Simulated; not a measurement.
# One crystal, many levels of theory: Sb2Se3 (quintuple layer), part 2 of 2

Aim: the gap of Sb2Se3 (quintuple layer) at several levels of theory on one structure, with the time that each takes.

Density functionals, hybrids and G0W0, plane waves, PAW. Known limits of the many-body steps: finite bands, screening cutoff and k mesh; no spin-orbit coupling in G0W0; screening cutoff under 40 eV in some runs.

So far. Step 5 (HSE06 on the 3×3×1 mesh): Over mesh and listed points the gap is 1.003 eV, from k = (0.250, 0.000, 0.000) to k = Γ. The least direct gap found is 1.248 eV, at k = Γ. On the 3×3×1 mesh alone the same run gives 1.230 eV, so that mesh misses an edge of HSE06: 1.230 − 1.003 = +0.227 eV. HSE06 against PBE: 1.003 − 0.555 = +0.448 eV. The runs also differ in mesh (6×6×1 and 3×3×1), so how much of this comes from the functional alone is not known.

In doubt: masses and optical values from hybrid runs of this build are listed as unsure (step 8), which bears on the screening that GW takes from such a start.

## 7. G0W0@PBE, 6×6×1 mesh, 629 empty bands, screening to 65 eV, PAW set soft_1 files

G0W0 replaces the xc potential by a self-energy built once from the orbitals of the start. Levels are corrected in the window of bands that the input names, at points of the mesh.

This step: G0W0 on PBE, plane waves, PAW; PAW set soft_1.

input.yaml

```yaml
crystal:
  lattice:
    - [4.0634055082, 0.0, 0.0]
    - [-2.0317027541, 3.519012396, 0.0]
    - [0.0, 0.0, 37.0]
  atoms:
    - { symbol: Se, position: [0.0, 0.0, 0.5] }
    - { symbol: Sb, position: [0.3333333333, 0.6666666667, 0.5511895415] }
    - { symbol: Sb, position: [0.6666666667, 0.3333333333, 0.4488104585] }
    - { symbol: Se, position: [0.6666666667, 0.3333333333, 0.5932210228] }
    - { symbol: Se, position: [0.3333333333, 0.6666666667, 0.4067789772] }
  periodic: [true, true, false]
kpoints:
  mp_grid: { grid: [6, 6, 1] }
hamiltonian:
  xc: pbe
  pseudopotentials: { kind: paw, paw: { folder: soft_1 } }
scf:
  occupations: { method: fixed }
  convergence: { dr2_threshold: 1.0e-10 }
gw:
  n_empty_bands: 629
  ecut_chi: 65.0
  qp_bands: [v2, c2]
  qp_kpoints: band_edges
  screening: { model: contour_deformation }
```

Started as:

```sh
dft run input.yaml --threads 4 --pin off --max-ram 17510MiB --backend cpu --events-out ev --progress --plain --runs-dir out
```

Numbers of over 12 decimals in the logs are rounded to 6 here.

The program printed:

```text
[...]
Crystal: 5 atoms, lattice volume = 529.069 Å³
Basis set: ecut = 420 eV, 10299 PW (Γ)
Bands: 47, of which v1, the nominal top of the filled ones, is band 39 counted from 1 (38 counted from 0)
Symmetry: 12 space group operations
[...]
k-points: 7 of 36
[...]
1    41     -3.5610   -10.4220    -3.0802   -13.8191  0.7226    -3.2410    -3.2441  root
[...]
6    38     -6.0366   -16.1642     1.3525   -14.6085  0.7080    -6.2411    -6.2398  root
     6    39     -6.0366   -16.1642     1.3525   -14.6085  0.7080    -6.2411    -6.2398  root
     6    40     -3.6335    -9.6395    -3.1784   -13.1133  0.7246    -3.3354    -3.3380  root
     6    41     -2.7912   -10.4107    -3.4735   -14.2341  0.7027    -2.4368    -2.4412  root
[key lines of the parts left out:]
SCF converged after 12 iterations
Free energy (F): -29377.711314 eV
Fermi energy:    -5.628601 eV
```

Elapsed: 8.7 min, on 4 threads of Arm Neoverse V2, shared host; peak memory 5.5 GiB; 34 min of CPU time.

This step gave:

| Property | Result |
| --- | --- |
| bands summed | 668 |
| plane waves in the screening matrix | 655 |
| G0W0 gap over the corrected points | 1.079 eV |
| k of the valence top | 0, 0.1667, 0 |
| k of the conduction bottom | 0, 0, 0 |
| starting gap on the mesh | 0.6774 eV |
| Z at the valence top | 0.7129 |
| Z at the conduction bottom | 0.7425 |
| least direct G0W0 gap over the corrected points | 1.271 eV |

Over all 7 irreducible mesh points the G0W0 gap is 1.079 eV, from k = (0.000, 0.167, 0.000) to k = Γ. The PBE gap of this run on the mesh is 0.677 eV. The two states that bound the G0W0 gap lie that far apart at the start, so the correction of the gap is 1.079 − 0.677 = +0.402 eV.

## 8. G0W0@HSE06, 6×6×1 mesh, 292 empty bands, screening to 39 eV, PAW set soft_1 files

This step: G0W0 on HSE06, plane waves, PAW; PAW set soft_1.

input.yaml, as its differences from that of step 7:

```diff
@@ -15,3 +15,3 @@
 hamiltonian:
-  xc: pbe
+  xc: hse06
   pseudopotentials: { kind: paw, paw: { folder: soft_1 } }
@@ -19,6 +19,5 @@
   occupations: { method: fixed }
-  convergence: { dr2_threshold: 1.0e-10 }
 gw:
-  n_empty_bands: 629
-  ecut_chi: 65.0
+  n_empty_bands: 292
+  ecut_chi: 39.0
   qp_bands: [v2, c2]
```

The program printed:

```text
[...]
Crystal: 5 atoms, lattice volume = 529.069 Å³
Basis set: ecut = 420 eV, 10299 PW (Γ)
Bands: 47, of which v1, the nominal top of the filled ones, is band 39 counted from 1 (38 counted from 0)
Symmetry: 12 space group operations
[...]
k-points: 7 of 36
[...]
SCF iter   8: F=-29377.713839 eV  HF=-29377.713873 eV  |F-HF|=3.33e-5  |Δ(HF+E_count)|=   1.31e-5  Δρ=4.22e-5  dr2=1.62e-5  ethr=6.88e-8  ⟨swp⟩=3.9  Hψ=995  notcnv=0
[...]
1    40     -4.1477    -9.7338    -2.7894   -12.9795  0.7652    -3.6867    -3.6914  root
     1    41     -3.4807   -10.1323    -2.7662   -13.4181  0.7573    -2.9546    -2.9612  root
[...]
6    38     -6.5026   -16.1504     1.4917   -14.9652  0.7441    -6.1981    -6.1960  root
     6    39     -6.5026   -16.1504     1.4917   -14.9652  0.7441    -6.1981    -6.1960  root
     6    40     -3.5086    -9.3551    -2.9170   -12.7077  0.7581    -3.0684    -3.0730  root
     6    41     -2.5913   -10.1356    -3.1098   -13.7382  0.7409    -2.0905    -2.0986  root
[key lines of the parts left out:]
Free energy (F): -29390.254316 eV
Fermi energy:    -6.001535 eV
```

Wall time 13 min (4 threads); peak memory 8.6 GiB.

This step gave:

```
bands summed                                    : 331
plane waves in the screening matrix             : 277
G0W0 gap over the corrected points              : 1.211 eV
k of the valence top                            : 0, 0.1667, 0
k of the conduction bottom                      : 0, 0, 0
starting gap on the mesh                        : 1.128 eV
Z at the valence top                            : 0.7502
Z at the conduction bottom                      : 0.7730
least direct G0W0 gap over the corrected points : 1.382 eV
```

Over all 7 irreducible mesh points the G0W0 gap is 1.211 eV, from k = (0.000, 0.167, 0.000) to k = Γ. The HSE06 gap of this run on the mesh is 1.128 eV. The two states that bound the G0W0 gap lie that far apart at the start, so the correction of the gap is 1.211 − 1.128 = +0.083 eV. G0W0@HSE06 against G0W0@PBE with 331 bands (a further run, in the table below): 1.211 − 0.999 = +0.212 eV, with the same mesh, files and cutoffs, and both edges at the same k points.

## 9. The ladder

Each gap is the least one over the points named; times are wall times on shared hosts, not benchmarks. A G0W0 time includes the run's own self-consistent start. Runs with listed points see these and the mesh alone, so an edge that moves elsewhere is missed. Rows marked * are further runs, not shown as steps, whose inputs differ from the G0W0 step on the same start in the columns given; solver thresholds can differ too.

| level | mesh | files, cutoff | bands summed, screening | points | gap (eV) | valence top | conduction bottom | least direct gap (eV) | time |
| --- | --- | --- | --- | --- | --- | --- | --- | --- | --- |
| PBE | 6×6×1 | soft_1 PAW, 420 eV | - | mesh and path | 0.555 | (0.250, 0.000, 0.000) | Γ | 0.904 | 6 s |
| PBE+SOC | 6×6×1 | soft_1 PAW, 420 eV | - | mesh and path | 0.461 | (0.250, 0.000, 0.000) | Γ | 0.802 | 93 s |
| r2SCAN | 6×6×1 | soft_1 PAW, 500 eV | - | mesh and listed points | 0.777 | (0.250, 0.000, 0.000) | Γ | 1.045 | 9.4 s |
| HSE06 | 3×3×1 | soft_1 PAW, 420 eV | - | mesh and listed points | 1.003 | (0.250, 0.000, 0.000) | Γ | 1.248 | 70 s |
| PBE0 | 3×3×1 | soft_1 PAW, 420 eV | - | mesh and listed points | 1.565 | (0.250, 0.000, 0.000) | Γ | 1.853 | 65 s |
| G0W0@PBE* | 6×6×1 | soft_1 PAW, 420 eV | 142, 19.5 eV | all 7 irreducible mesh points | 0.978 | (0.000, 0.167, 0.000) | Γ | 1.208 | 48 s |
| G0W0@PBE* | 6×6×1 | soft_1 PAW, 420 eV | 331, 39 eV | all 7 irreducible mesh points | 0.999 | (0.000, 0.167, 0.000) | Γ | 1.218 | 2 min |
| G0W0@PBE | 6×6×1 | soft_1 PAW, 420 eV | 668, 65 eV | all 7 irreducible mesh points | 1.079 | (0.000, 0.167, 0.000) | Γ | 1.271 | 8.7 min |
| G0W0@PBE* | 3×3×1 | soft_1 PAW, 420 eV | 331, 39 eV | all 3 irreducible mesh points | 0.733 | (0.000, 0.333, 0.000) | Γ | 0.830 | 29 s |
| G0W0@HSE06 | 6×6×1 | soft_1 PAW, 420 eV | 331, 39 eV | all 7 irreducible mesh points | 1.211 | (0.000, 0.167, 0.000) | Γ | 1.382 | 13 min |

## 10. Results

* PBE, over mesh and path: 0.555 eV
* PBE+SOC, over mesh and path: 0.461 eV
* r2SCAN, over mesh and listed points: 0.777 eV
* HSE06, over mesh and listed points: 1.003 eV
* PBE0, over mesh and listed points: 1.565 eV
* G0W0@PBE (668 bands, 6×6×1), over all 7 irreducible mesh points: 1.079 eV
* G0W0@HSE06, over all 7 irreducible mesh points: 1.211 eV
* known limits: finite bands, screening cutoff and k mesh; no spin-orbit coupling in G0W0; screening cutoff under 40 eV in some runs

The rows run from 0.461 eV (PBE+SOC) to 1.565 eV (PBE0). They differ in mesh, plane-wave cutoff, bands and screening cutoff of G0W0 and the points over which the gap was sought as well as in level, so only pairs that share these are like for like. PBE+SOC against PBE: 0.461 − 0.555 = −0.094 eV, with the same mesh, set of files (read in its fully relativistic form for the spin-orbit run) and cutoff, and both edges at the same k points. PBE0 against HSE06: 1.565 − 1.003 = +0.562 eV, with the same mesh, files and cutoff, and both edges at the same k points. G0W0@HSE06 against G0W0@PBE with 331 bands: 1.211 − 0.999 = +0.212 eV, with the same mesh, files and cutoffs, and both edges at the same k points. G0W0@PBE (668 bands, 6×6×1) moves the gap of its own start on the mesh by 1.079 − 0.677 = +0.402 eV, between the same two levels. Over mesh and path, PBE puts the valence top at k = (0.250, 0.000, 0.000), where no G0W0 correction was computed. The G0W0 gap over the whole zone is therefore not known from this run; at its settings it can only be equal to or under the 1.079 eV found, and no correction is carried over from another point. For the start itself the gap is 0.555 eV over mesh and path and 0.677 eV on the mesh of the G0W0 run. G0W0@HSE06 moves the gap of its own start on the mesh by 1.211 − 1.128 = +0.083 eV, between the same two levels. Over mesh and listed points, HSE06 puts the valence top at k = (0.250, 0.000, 0.000), where no G0W0 correction was computed. The G0W0 gap over the whole zone is therefore not known from this run; at its settings it can only be equal to or under the 1.211 eV found, and no correction is carried over from another point. For the start itself the gap is 1.003 eV over mesh and listed points and 1.128 eV on the mesh of the G0W0 run, in runs that differ in mesh (3×3×1 and 6×6×1). What spin-orbit coupling does to the G0W0 levels was not computed, so no sum with the G0W0 gap is formed. For G0W0@PBE: from 142 bands and 19.5 eV to 668 bands and 65 eV the gap moves by 1.079 − 0.978 = +0.101 eV (rung by rung 0.978, 0.999, 1.079 eV); bands and screening cutoff rise together, so their parts are not told apart. A line in one over the bands through the two highest rungs gives 1.079 + (1.079 − 0.999) × 331 / (668 − 331) = 1.158 eV, and through the pair below 0.999 + (0.999 − 0.978) × 142 / (331 − 142) = 1.015 eV. The two differ by 0.143 eV, not under the 0.030 eV asked, so the law does not hold well over these rungs and the limit is not known. The other G0W0 rows are shown at one basis each (331 bands), so their distance from the limit is not known here. With the 3×3×1 mesh in place of the 6×6×1 mesh and all else as in the G0W0@PBE row with 331 bands, the gap differs by 0.733 − 0.999 = −0.266 eV, and that of the start by 0.785 − 0.677 = +0.108 eV; an edge lies at another k point, so this need not be the shift of one pair of states. The G0W0 runs are scalar-relativistic. G0W0 is shown with one set of atomic data (soft_1 PAW), so the error from the files is not known here. A screening cutoff under 40 eV is crude: G0W0@HSE06 with 331 bands at 39 eV, G0W0@PBE with 142 bands at 19.5 eV and G0W0@PBE with 331 bands at 39 eV. Failed or unusable runs of this series, left out of the table: G0W0@PBE (6×6×1 mesh, soft_1 PAW files, 420 eV, 1156 empty bands) reached its time limit after 25 min.

[Paths, hosts, dates, memory and timing lines, banners, echoed tables and standing remarks are left out of the program output.]

[Logs are printed without paths, hosts, clocks, repeated set-up lines and the standing remarks that a program may print on its own settings, such as how far it seeks lower states.]

[Runs of the session that timed out or met a known fault of the program may be left out.]

[Cells called generated may have been cut or substituted from an entry of the Crystallography Open Database or the Materials Project.]

[Hosts, paths, dates, database ids (printed as entryN), source tags and the programs' standing remarks are cut or masked in the printed files.]
